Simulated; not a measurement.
## V_N-V_Al in AlN (F-43m), charge 0

Wanted: the geometry of V_N-V_Al at charge 0 in AlN (F-43m), and the states that it brings. We take a cell of 54 host atoms with 1 N and 1 Al taken out.

Main program and level: unnamed code; plane-wave PAW DFT, r2SCAN, HSE06 and PBE0; relaxation and single points of a defect supercell.

### 1. Starting point

The cell holds 52 atoms: 26 Al and 26 N. Its edges and angles: a = 9.269 Å, b = 9.269 Å, c = 9.269 Å, α = 60.0°, β = 60.0°, γ = 60.0°. It derives from AlN (space group F-43m). Nearest the centre at fractional (0.375, 0.375, 0.542): N28 at 2.38 Å, N12 at 2.38 Å, N24 at 2.38 Å, Al31 at 2.38 Å, Al43 at 2.38 Å, Al27 at 2.38 Å, Al33 at 3.23 Å, Al45 at 3.23 Å.

Coordinates:

```xyz
52
Lattice="0.0000 6.5542 6.5542 6.5542 0.0000 6.5542 6.5542 6.5542 0.0000" Properties=species:S:1:pos:R:3 pbc="T T T"
Al    0.0000    0.0000    0.0000
N     1.0924    1.0924    1.0924
Al    2.1847    2.1847    0.0000
N     3.2771    3.2771    1.0924
Al    4.3695    4.3695    0.0000
N     5.4618    5.4618    1.0924
Al    2.1847    0.0000    2.1847
N     3.2771    1.0924    3.2771
Al    4.3695    2.1847    2.1847
N     5.4618    3.2771    3.2771
Al    6.5542    4.3695    2.1847
N     7.6466    5.4618    3.2771
Al    4.3695    0.0000    4.3695
N     5.4618    1.0924    5.4618
Al    6.5542    2.1847    4.3695
N     7.6466    3.2771    5.4618
Al    8.7389    4.3695    4.3695
N     9.8313    5.4618    5.4618
Al    0.0000    2.1847    2.1847
N     1.0924    3.2771    3.2771
Al    2.1847    4.3695    2.1847
N     3.2771    5.4618    3.2771
Al    4.3695    6.5542    2.1847
N     5.4618    7.6466    3.2771
Al    2.1847    2.1847    4.3695
N     3.2771    3.2771    5.4618
Al    4.3695    4.3695    4.3695
N     7.6466    7.6466    5.4618
Al    4.3695    2.1847    6.5542
N     5.4618    3.2771    7.6466
Al    6.5542    4.3695    6.5542
N     7.6466    5.4618    7.6466
Al    8.7389    6.5542    6.5542
N     9.8313    7.6466    7.6466
Al    0.0000    4.3695    4.3695
N     1.0924    5.4618    5.4618
Al    2.1847    6.5542    4.3695
N     3.2771    7.6466    5.4618
Al    4.3695    8.7389    4.3695
N     5.4618    9.8313    5.4618
Al    2.1847    4.3695    6.5542
N     3.2771    5.4618    7.6466
Al    4.3695    6.5542    6.5542
N     5.4618    7.6466    7.6466
Al    6.5542    8.7389    6.5542
N     7.6466    9.8313    7.6466
Al    4.3695    4.3695    8.7389
N     5.4618    5.4618    9.8313
Al    6.5542    6.5542    8.7389
N     7.6466    7.6466    9.8313
Al    8.7389    8.7389    8.7389
N     9.8313    9.8313    9.8313
```

Screening for the image-charge correction: ε∞ = 4.64, ε0 = 8.51, computed on the host (DFPT, PBEsol, on the r2SCAN cell), and a cell off the functional's own equilibrium shifts the ionic part.

The cell's shortest repeat is 9.3 Å.

### 2. Relaxing the atoms, r2SCAN

Random displacements of about 0.05 Å break the site symmetry at the start, so that the relaxation can reach a distorted minimum if there is one. Forces are taken at one point at (¼, ¼, ¼).

Input file q0.relax/input.yaml:

```yaml
crystal:
  lattice:
    - [0.0, 2.18472995, 2.18472995]
    - [2.18472995, 0.0, 2.18472995]
    - [2.18472995, 2.18472995, 0.0]
  atoms:
    - { symbol: Al, position: [0.0, 0.0, 0.0] }
    - { symbol: "N", position: [0.25, 0.25, 0.25] }
  supercell: [3, 3, 3]
  defects: [{ vacancy: 27 }, { vacancy: 28 }]
basis:
  ecutwfc: 500
  xc_grid: 2
hamiltonian:
  xc: r2scan
  pseudopotentials: { kind: paw, paw: { folder: soft_1 } }
kpoints:
  mp_grid: { grid: [1, 1, 1], shift: [0.25, 0.25, 0.25] }
scf:
  occupations: { method: fixed }
  max_iter: 100
output:
  forces: true
  charged_corrections:
    epsilon: 4.64
    static_epsilon: 8.51
    defect_position: [0.375, 0.375, 0.541667]
relax:
  f_tol: 0.02
  max_steps: 60
  random_displacement: { amplitude: 0.05, seed: 3564 }
checkpoint:
  write: "../q0.relax.run"
  compress: false
  write_wavefunctions: true
  write_every: 100000
```

The run is started by

```console
$ dft run input.yaml --threads 8 --pin off --max-ram 18841MiB --backend cpu --events-out ev --progress --plain --runs-dir out
```

Numbers of over 12 decimals in the logs are rounded to 6 here.

What it wrote:

```text
[... repeated set-up lines and file paths are left out, and long positions are rounded to six places ...]
Engine: dft, aarch64-unknown-linux-gnu
Pseudopotentials: kind: paw
Pseudopotential: Al, paw, valence charge 3, recommended cutoff 500 eV (meta_gga), soft_1/Al.paw
Pseudopotential: N, paw, valence charge 5, recommended cutoff 500 eV (meta_gga), soft_1/N.paw
Functional definition: r2SCAN
  parameter k0 = 0.174
  parameter k1 = 0.065
  parameter a1 = 4.9479
  exchange = r2scan_x(k0 = k0, k1 = k1, a1 = a1)
  correlation = r2scan_c
Crystal: 52 atoms, lattice volume = 563.102 Å³
Basis set: ecut = 500 eV, 14331 PW (Γ), exchange–correlation on 144×144×144 points (8 copies of the dense FFT grid, shifted against one another)
Bands: 156, of which v1, the nominal top of the filled ones, is band 104 counted from 1 (103 counted from 0)
Symmetry: 1 space group operations
k-points: 1
Non-local potential: Al, projectors of the file, l = 0: 2, l = 1: 2, l = 2: 1
Non-local potential: N, projectors of the file, l = 0: 2, l = 1: 2, l = 2: 1
PAW form: soft (Blöchl's): semilocal exchange-correlation on the pseudo side does not see the compensation charge
PAW frozen core: Al, regenerated for the run's functional (the file was generated under x = pbe(κ = 0.804, μ = 0.219515), c = pbe(β = 0.066725))
PAW frozen core: N, regenerated for the run's functional (the file was generated under x = pbe(κ = 0.804, μ = 0.219515), c = pbe(β = 0.066725))
PAW one-centre angular grid: Al, 302 points (default); XC on 160 Gauss nodes
PAW one-centre angular grid: N, 302 points (default); XC on 160 Gauss nodes
Initial density: superposition of atomic densities (chi_scale 0.1, normalization cell, long waves kept (reshape's long-wave potential 0.14 eV rms))
Initial wavefunctions: pseudopotential atomic-orbital guess
Functional: x = r2scan, c = r2scan; τ floored in thin density (d = 2e-4 eV/Å³)
SCF iter   1: F=—  HF=-24155.275512 eV  |F-HF|=—  |Δ(HF+E_count)|=         —  Δρ=1.35e-1  dr2=1.37e2  dr2_τ=1.44e1  ethr=3.10e-3  ⟨swp⟩=5.0  Hψ=516  notcnv=0  defer=50
preconditioner: auto → Resta (q_TF=auto, 2.311 Å⁻¹)  ε∞=3.3  [insulator: Δε(μ)=1.116 eV  Ē_g=14.920 eV  n_scr=112 (ndim 8)  ℏωp=22.6 eV  f_vac=0.000  ε∞_Penn≈3.3]
SCF iter   2: F=—  HF=-24125.988280 eV  |F-HF|=—  |Δ(HF+E_count)|=    2.93e1  Δρ=5.78e-2  dr2=1.89e1  dr2_τ=3.67e0  ethr=3.10e-3  ⟨swp⟩=3.0  Hψ=286  notcnv=0  defer=49
SCF iter   3: F=—  HF=-24128.399081 eV  |F-HF|=—  |Δ(HF+E_count)|=    2.41e0  Δρ=4.87e-2  dr2=1.67e1  dr2_τ=1.24e0  ethr=3.10e-3  ⟨swp⟩=2.0  Hψ=268  notcnv=0  defer=48
SCF iter   4: F=—  HF=-24127.769212 eV  |F-HF|=—  |Δ(HF+E_count)|=   6.30e-1  Δρ=3.59e-2  dr2=9.22e0  dr2_τ=8.11e-1  ethr=3.10e-3  ⟨swp⟩=3.0  Hψ=247  notcnv=0  defer=49
SCF iter   5: F=—  HF=-24126.995619 eV  |F-HF|=—  |Δ(HF+E_count)|=   7.74e-1  Δρ=2.29e-2  dr2=4.21e0  dr2_τ=1.81e-1  ethr=3.10e-3  ⟨swp⟩=2.0  Hψ=192  notcnv=0  defer=49
SCF iter   6: F=—  HF=-24127.093956 eV  |F-HF|=—  |Δ(HF+E_count)|=   9.83e-2  Δρ=1.87e-2  dr2=3.56e0  dr2_τ=1.76e-1  ethr=2.02e-3  ⟨swp⟩=2.0  Hψ=166  notcnv=0  defer=48
SCF iter   7: F=—  HF=-24126.906315 eV  |F-HF|=—  |Δ(HF+E_count)|=   1.88e-1  Δρ=1.67e-2  dr2=2.61e0  dr2_τ=2.39e-2  ethr=1.71e-3  ⟨swp⟩=1.0  Hψ=110  notcnv=0  defer=46
SCF iter   8: F=—  HF=-24126.826645 eV  |F-HF|=—  |Δ(HF+E_count)|=   7.97e-2  Δρ=1.26e-2  dr2=2.15e0  dr2_τ=3.89e-2  ethr=1.26e-3  ⟨swp⟩=2.0  Hψ=111  notcnv=0  defer=46
SCF iter   9: F=—  HF=-24127.055793 eV  |F-HF|=—  |Δ(HF+E_count)|=   2.29e-1  Δρ=2.28e-2  dr2=4.94e0  dr2_τ=1.60e-1  ethr=1.03e-3  ⟨swp⟩=2.0  Hψ=115  notcnv=0  defer=47  recentre
SCF iter  10: F=—  HF=-24126.779058 eV  |F-HF|=—  |Δ(HF+E_count)|=   2.77e-1  Δρ=9.67e-3  dr2=9.81e-1  dr2_τ=8.55e-3  ethr=1.03e-3  ⟨swp⟩=1.0  Hψ=164  notcnv=0  defer=46
SCF iter  11: F=—  HF=-24126.764181 eV  |F-HF|=—  |Δ(HF+E_count)|=   1.49e-2  Δρ=1.13e-2  dr2=1.16e0  dr2_τ=4.95e-2  ethr=4.72e-4  ⟨swp⟩=1.0  Hψ=110  notcnv=0  defer=46
SCF iter  12: F=—  HF=-24126.762182 eV  |F-HF|=—  |Δ(HF+E_count)|=   2.00e-3  Δρ=1.02e-2  dr2=1.00e0  dr2_τ=7.06e-2  ethr=4.72e-4  ⟨swp⟩=1.0  Hψ=110  notcnv=0  defer=46
SCF iter  13: F=—  HF=-24126.762343 eV  |F-HF|=—  |Δ(HF+E_count)|=   1.61e-4  Δρ=1.09e-2  dr2=1.15e0  dr2_τ=9.54e-3  ethr=4.72e-4  ⟨swp⟩=1.0  Hψ=110  notcnv=0  defer=46
SCF iter  14: F=—  HF=-24126.752757 eV  |F-HF|=—  |Δ(HF+E_count)|=   9.59e-3  Δρ=2.33e-3  dr2=5.53e-2  dr2_τ=1.46e-3  ethr=4.72e-4  ⟨swp⟩=1.0  Hψ=110  notcnv=0  defer=46
SCF iter  15: F=—  HF=-24126.754383 eV  |F-HF|=—  |Δ(HF+E_count)|=   1.63e-3  Δρ=5.98e-3  dr2=3.13e-1  dr2_τ=1.01e-2  ethr=2.66e-5  ⟨swp⟩=1.0  Hψ=110  notcnv=0  defer=46
SCF iter  16: F=—  HF=-24126.765403 eV  |F-HF|=—  |Δ(HF+E_count)|=   1.10e-2  Δρ=1.31e-2  dr2=1.59e0  dr2_τ=5.40e-2  ethr=2.66e-5  ⟨swp⟩=2.0  Hψ=111  notcnv=0  defer=46  recentre
SCF iter  17: F=—  HF=-24126.752088 eV  |F-HF|=—  |Δ(HF+E_count)|=   1.33e-2  Δρ=1.09e-3  dr2=1.12e-2  dr2_τ=7.74e-4  ethr=2.66e-5  ⟨swp⟩=1.0  Hψ=110  notcnv=0  defer=46
SCF iter  18: F=—  HF=-24126.751926 eV  |F-HF|=—  |Δ(HF+E_count)|=   1.62e-4  Δρ=9.08e-4  dr2=7.13e-3  dr2_τ=1.36e-4  ethr=5.38e-6  ⟨swp⟩=1.0  Hψ=110  notcnv=0  defer=46
SCF iter  19: F=—  HF=-24126.751608 eV  |F-HF|=—  |Δ(HF+E_count)|=   3.19e-4  Δρ=1.67e-4  dr2=2.31e-4  dr2_τ=1.42e-5  ethr=3.43e-6  ⟨swp⟩=1.0  Hψ=156  notcnv=0  defer=46
SCF iter  20: F=—  HF=-24126.751613 eV  |F-HF|=—  |Δ(HF+E_count)|=   5.14e-6  Δρ=3.36e-4  dr2=1.03e-3  dr2_τ=3.42e-5  ethr=1.11e-7  ⟨swp⟩=2.0  Hψ=112  notcnv=0  defer=46
SCF iter  21: F=—  HF=-24126.751612 eV  |F-HF|=—  |Δ(HF+E_count)|=   4.33e-7  Δρ=3.49e-4  dr2=1.13e-3  dr2_τ=4.57e-5  ethr=1.11e-7  ⟨swp⟩=1.0  Hψ=110  notcnv=0  defer=46
SCF iter  22: F=—  HF=-24126.751608 eV  |F-HF|=—  |Δ(HF+E_count)|=   4.80e-6  Δρ=1.00e-4  dr2=9.05e-5  dr2_τ=2.60e-6  ethr=1.11e-7  ⟨swp⟩=1.0  Hψ=110  notcnv=0  defer=46
SCF iter  23: F=-24126.751600 eV  HF=-24126.751608 eV  |F-HF|=7.99e-6  |Δ(HF+E_count)|=   3.55e-8  Δρ=3.37e-5  dr2=9.51e-6  dr2_τ=2.12e-7  ethr=4.81e-9  ⟨swp⟩=2.0  Hψ=351  notcnv=0
SCF 1 converged in 23 iterations: F = -24126.751600 eV  dr2 = 9.51e-6
  greatest PAW one-centre occupation: 0.806 electrons in one spin orbital (limit 2), on the N atom at site 23 (counted from 0), in its partial waves of l = 0
relax step   1: F+E_penalty+E_count = -24126.75159961 eV  Δ(F+E_penalty+E_count) = +0.000e0 eV  max|allowed force component| = 2.094e0 eV/Å  Δτ_max = 0.0000 Å  (23 SCF iters, dr2 threshold 1.00e-5 eV, accepted)
[... the SCF cycles and remarks between the steps are left out from here to the last step ...]
relax step   2: F+E_penalty+E_count = -24128.32335480 eV  Δ(F+E_penalty+E_count) = -1.572e0 eV  max|allowed force component| = 1.076e0 eV/Å  Δτ_max = 0.1660 Å  (15 SCF iters, dr2 threshold 1.00e-4 eV, accepted)
relax step   3: F+E_penalty+E_count = -24128.94388768 eV  Δ(F+E_penalty+E_count) = -6.205e-1 eV  max|allowed force component| = 2.487e-1 eV/Å  Δτ_max = 0.1127 Å  (17 SCF iters, dr2 threshold 7.23e-5 eV, accepted)
relax step   4: F+E_penalty+E_count = -24128.98646318 eV  Δ(F+E_penalty+E_count) = -4.258e-2 eV  max|allowed force component| = 2.830e-1 eV/Å  Δτ_max = 0.0669 Å  (12 SCF iters, dr2 threshold 3.87e-6 eV, accepted)
relax step   5: F+E_penalty+E_count = -24129.01548343 eV  Δ(F+E_penalty+E_count) = -2.902e-2 eV  max|allowed force component| = 1.608e-1 eV/Å  Δτ_max = 0.0359 Å  (12 SCF iters, dr2 threshold 5.01e-6 eV, accepted)
relax step   6: F+E_penalty+E_count = -24129.04118176 eV  Δ(F+E_penalty+E_count) = -2.570e-2 eV  max|allowed force component| = 7.423e-2 eV/Å  Δτ_max = 0.0705 Å  (12 SCF iters, dr2 threshold 8.35e-6 eV, accepted)
relax step   7: F+E_penalty+E_count = -24129.02315985 eV  Δ(F+E_penalty+E_count) = +1.802e-2 eV  max|allowed force component| = 3.440e-1 eV/Å  Δτ_max = 0.0598 Å  (12 SCF iters, dr2 threshold 1.17e-6 eV, rejected (line search))
relax step   8: F+E_penalty+E_count = -24129.04963323 eV  Δ(F+E_penalty+E_count) = -8.451e-3 eV  max|allowed force component| = 4.905e-2 eV/Å  Δτ_max = 0.0287 Å  (10 SCF iters, accepted)
relax step   9: F+E_penalty+E_count = -24129.07070239 eV  Δ(F+E_penalty+E_count) = -2.107e-2 eV  max|allowed force component| = 1.716e-1 eV/Å  Δτ_max = 0.0967 Å  (9 SCF iters, dr2 threshold 5.13e-7 eV, accepted)
relax step  10: F+E_penalty+E_count = -24128.84178707 eV  Δ(F+E_penalty+E_count) = +2.289e-1 eV  max|allowed force component| = 7.472e-1 eV/Å  Δτ_max = 0.1470 Å  (6 SCF iters, dr2 threshold 1.29e-5 eV, rejected (line search))
relax step  11: F+E_penalty+E_count = -24129.07770940 eV  Δ(F+E_penalty+E_count) = -7.007e-3 eV  max|allowed force component| = 1.819e-1 eV/Å  Δτ_max = 0.0385 Å  (9 SCF iters, accepted)
relax step  12: F+E_penalty+E_count = -24129.07062970 eV  Δ(F+E_penalty+E_count) = +7.080e-3 eV  max|allowed force component| = 2.439e-1 eV/Å  Δτ_max = 0.0365 Å  (5 SCF iters, dr2 threshold 3.31e-5 eV, rejected (line search))
relax step  13: F+E_penalty+E_count = -24129.08665684 eV  Δ(F+E_penalty+E_count) = -8.947e-3 eV  max|allowed force component| = 2.537e-2 eV/Å  Δτ_max = 0.0159 Å  (8 SCF iters, accepted)
SCF iter   1: F=—  HF=-24129.087554 eV  |F-HF|=—  |Δ(HF+E_count)|=         —  Δρ=3.54e-4  dr2=8.48e-4  dr2_τ=2.48e-3  ethr=3.12e-6  ⟨swp⟩=4.0  Hψ=310  notcnv=0  defer=50
SCF iter   2: F=—  HF=-24129.087343 eV  |F-HF|=—  |Δ(HF+E_count)|=   2.11e-4  Δρ=2.03e-4  dr2=2.41e-4  dr2_τ=1.18e-5  ethr=4.08e-7  ⟨swp⟩=2.0  Hψ=244  notcnv=0  defer=48
SCF iter   3: F=—  HF=-24129.087314 eV  |F-HF|=—  |Δ(HF+E_count)|=   2.90e-5  Δρ=1.21e-4  dr2=1.12e-4  dr2_τ=1.24e-5  ethr=1.16e-7  ⟨swp⟩=2.0  Hψ=192  notcnv=0  defer=45
SCF iter   4: F=—  HF=-24129.087287 eV  |F-HF|=—  |Δ(HF+E_count)|=   2.72e-5  Δρ=3.13e-5  dr2=4.49e-6  dr2_τ=7.80e-7  ethr=5.37e-8  ⟨swp⟩=2.0  Hψ=192  notcnv=0  defer=45
SCF iter   5: F=—  HF=-24129.087059 eV  |F-HF|=—  |Δ(HF+E_count)|=   2.28e-4  Δρ=1.27e-5  dr2=6.07e-7  dr2_τ=5.21e-8  ethr=2.16e-9  ⟨swp⟩=2.0  Hψ=192  notcnv=0  defer=45
SCF iter   6: F=-24129.087060 eV  HF=-24129.087060 eV  |F-HF|=1.42e-8  |Δ(HF+E_count)|=   4.23e-7  Δρ=3.09e-6  dr2=5.48e-8  dr2_τ=4.66e-9  ethr=4.81e-11  ⟨swp⟩=5.0  Hψ=471  notcnv=0
SCF 14 converged in 6 iterations: F = -24129.087060 eV  dr2 = 5.48e-8
relax step  14: F+E_penalty+E_count = -24129.08705987 eV  Δ(F+E_penalty+E_count) = -4.030e-4 eV  max|allowed force component| = 1.483e-2 eV/Å  Δτ_max = 0.0057 Å  (6 SCF iters, accepted)
NSCF: frozen V_eff on 1 k-points
the band table was solved once a step of the walk had ended and its energy, with any forces and stress, was formed, with the checks that follow a solve (919 applications of the Hamiltonian). They found nothing against the state; [...]
iter 1 solved again at ethr=2.63e-11 eV; its pass at ethr=3.10e-3 eV (dr2=5.48e-8 eV) is discarded
SCF iter   1: F=—  HF=-24129.087060 eV  |F-HF|=—  |Δ(HF+E_count)|=         —  Δρ=3.09e-6  dr2=5.48e-8  dr2_τ=4.65e-9  ethr=2.63e-11  ⟨swp⟩=1.0  Hψ=435  notcnv=0
SCF iter   2: F=-24129.087060 eV  HF=-24129.087060 eV  |F-HF|=1.43e-8  |Δ(HF+E_count)|=   1.22e-8  Δρ=1.68e-6  dr2=1.70e-8  dr2_τ=8.40e-10  ethr=2.63e-11  ⟨swp⟩=4.0  Hψ=366  notcnv=0
SCF 15 converged in 2 iterations: F = -24129.087060 eV  dr2 = 1.70e-8
NSCF: frozen V_eff on 1 k-points
the band table was solved once a step of the walk had ended and its energy, with any forces and stress, was formed, with the checks that follow a solve (637 applications of the Hamiltonian). They found nothing against the state; [...]
SCF converged after 2 iterations
Free energy (F): -24129.087060 eV
Harris-Foulkes:  -24129.087060 eV  (|F-HF|=1.43e-8)
Internal energy: -24129.087060 eV  (E = F + TS)
E sigma→0 (E₀):  -24129.087060 eV
Fermi energy:    8.000476 eV
--- Per-component energies (eV) ---
  E_band       = 216.009752
  E_kinetic    = 4106.294664
  E_local      = -6071.802048  (includes V_loc(G=0)·N_el)
  E_nonlocal   = 1137.117529
  E_hartree    = 2291.524157
  E_xc         = -2500.496498
  E_vxc        = -3060.736423  (∫ρ·V_xc dr)
  E_paw        = -15731.466903  (= ΣΔE_a)
  E_vpaw       = -641.710393  (= ΣTr[D̂ρ^β])
  E_aug_tail   = -0.000123  (compensation charges beyond the density's cutoff)
  E_vtau       = 163.797971  (kinetic-family band-sum trace: ∫τ·v_τ [+ j·A + Jᵃ·Aᵃ] dr)
  E_ewald      = -7357.926343
  E_core_change = -2.331495  (= ΣΔE_core)
  E_smearing   = -0.000000  (= −TS)
  E_closure    = -0.000000  (closes the sum)
  Σ components = -24129.087060   (vs F -24129.087060, Δ=0.00e0)
--- Forces (eV/Å), atoms counted from 1 ---
  atom   1  Al    -0.00285048     0.00007085     0.00037457
  atom   2  N      0.00415582    -0.00039110    -0.00095395
  [... 9 atoms left out ...]
  atom  12  N      0.00550237     0.00085648    -0.01195623
  [... 11 atoms left out ...]
  atom  24  N     -0.00568557    -0.00478023    -0.00566914
  [... 2 atoms left out ...]
  atom  27  Al     0.00877801     0.00750649     0.00149854
  atom  28  N     -0.00002308    -0.00484050    -0.01239454
  [... 2 atoms left out ...]
  atom  31  Al    -0.01449658     0.00189487    -0.00334739
  atom  32  N      0.00622489     0.00315848    -0.00160021
  atom  33  Al    -0.00592231     0.00440251     0.00975814
  [... 5 atoms left out ...]
  atom  39  Al     0.00297337     0.00586886     0.00675670
  [... 3 atoms left out ...]
  atom  43  Al     0.00689248    -0.00109854    -0.00789163
  [... 1 atom left out ...]
  atom  45  Al     0.00229082     0.00328107     0.00955813
  [... 7 atoms left out ...]
  max |Σ_I F_I| component: 2.36e-2 eV/Å
--- Band table (eV) ---
  k-point 0: bands = ["-9.4891", "-8.8229", "-8.5841", "-8.4200", [... 148 left out ...] "17.5024", "17.5908", "17.6078", "17.9244"]
--- Relaxed structure (14 steps of the walk, 11 accepted, 0 SCFs on fresh bases) ---
  F+E_penalty+E_count = -24129.08705987 eV   max|allowed force component| = 1.483e-2 eV/Å
  atoms:
    - { symbol: Al, position: [0.001247, 9.356517607173205e-5, -0.001155] }
    - { symbol: N, position: [0.083414, 0.082289, 0.085998] }
    [... 9 atoms left out ...]
    - { symbol: N, position: [0.064829, 0.424011, 0.755127] }
    [... 11 atoms left out ...]
    - { symbol: N, position: [0.425138, 0.063288, 0.755643] }
    [... 2 atoms left out ...]
    - { symbol: Al, position: [0.318579, 0.317328, 0.321136] }
    - { symbol: N, position: [0.426221, 0.424985, 0.755043] }
    [... 2 atoms left out ...]
    - { symbol: Al, position: [0.318694, 0.708196, 0.322357] }
    - { symbol: N, position: [0.418068, 0.750094, 0.417877] }
    - { symbol: Al, position: [0.333099, 0.661206, 0.672418] }
    [... 5 atoms left out ...]
    - { symbol: Al, position: [0.660788, -0.000182, 0.673199] }
    [... 3 atoms left out ...]
    - { symbol: Al, position: [0.709537, 0.317631, 0.321938] }
    [... 1 atom left out ...]
    - { symbol: Al, position: [0.662389, 0.331956, 0.672265] }
    [... 7 atoms left out ...]
```

The job ended after 60 s (8 threads of Arm Neoverse V2, shared host; peak memory 1.2 GiB).

Step by step:

| step | energy less that of the first step (eV) | largest force component (eV/Å) |
| --- | --- | --- |
| 1 | 0.0000 | 2.0936 |
| 2 | -1.5718 | 1.0758 |
| 3 | -2.1923 | 0.2487 |
| 4 | -2.2349 | 0.2830 |
| 5 | -2.2639 | 0.1608 |
| 6 | -2.2896 | 0.0742 |
| 7 | -2.2716 | 0.3440 |
| 8 | -2.2980 | 0.0491 |
| 9 | -2.3191 | 0.1716 |
| 10 | -2.0902 | 0.7472 |
| 11 | -2.3261 | 0.1819 |
| 12 | -2.3190 | 0.2439 |
| 13 | -2.3351 | 0.0254 |
| 14 | -2.3355 | 0.0148 |

Relaxation steps 7, 10, 12 were tried and not accepted.

The atoms that moved most (Å, from the sites as typed, ahead of the random displacement, the mean shift of all atoms taken out):

| atom | dx | dy | dz | length |
| --- | --- | --- | --- | --- |
| Al27 | -0.185 | -0.184 | -0.204 | 0.331 |
| Al43 | -0.177 | 0.199 | 0.176 | 0.319 |
| Al31 | 0.200 | -0.175 | 0.174 | 0.318 |
| N28 | 0.088 | 0.088 | 0.115 | 0.169 |
| N24 | -0.094 | 0.085 | -0.078 | 0.149 |
| N12 | 0.082 | -0.095 | -0.075 | 0.146 |
| Al25 | -0.069 | -0.069 | 0.002 | 0.098 |
| Al7 | -0.067 | -0.018 | 0.059 | 0.091 |

The largest force component ends at 0.0148 eV/Å, within the tolerance of 0.02 eV/Å. The energy fell by 2.34 eV, counted from the randomly displaced start.

Neighbours of the ideal centre at the end:

| atom | distance (Å) |
| --- | --- |
| N12 | 2.508 |
| N24 | 2.519 |
| N28 | 2.535 |
| Al31 | 2.667 |
| Al43 | 2.677 |
| Al27 | 2.679 |
| Al11 | 3.206 |
| Al23 | 3.211 |
| Al17 | 3.211 |
| Al33 | 3.220 |
| Al39 | 3.221 |
| N10 | 3.222 |
| Al45 | 3.225 |
| N22 | 3.227 |
| N16 | 3.231 |
| N38 | 3.240 |

(Part 1 of 2 ends here.)

[Logs are printed without paths, hosts, clocks, repeated set-up lines and the standing remarks that a program may print on its own settings, such as how far it seeks lower states.]

[Hosts, paths, dates, database ids (printed as entryN), source tags and the programs' standing remarks are cut or masked in the printed files.]

[A defect's name tells the site on which it was built; relaxed atoms can leave that site.]

[For some hosts the program warned that the k-mesh of the response run may be too coarse for force constants and the static dielectric constant; such warnings are not shown here.]
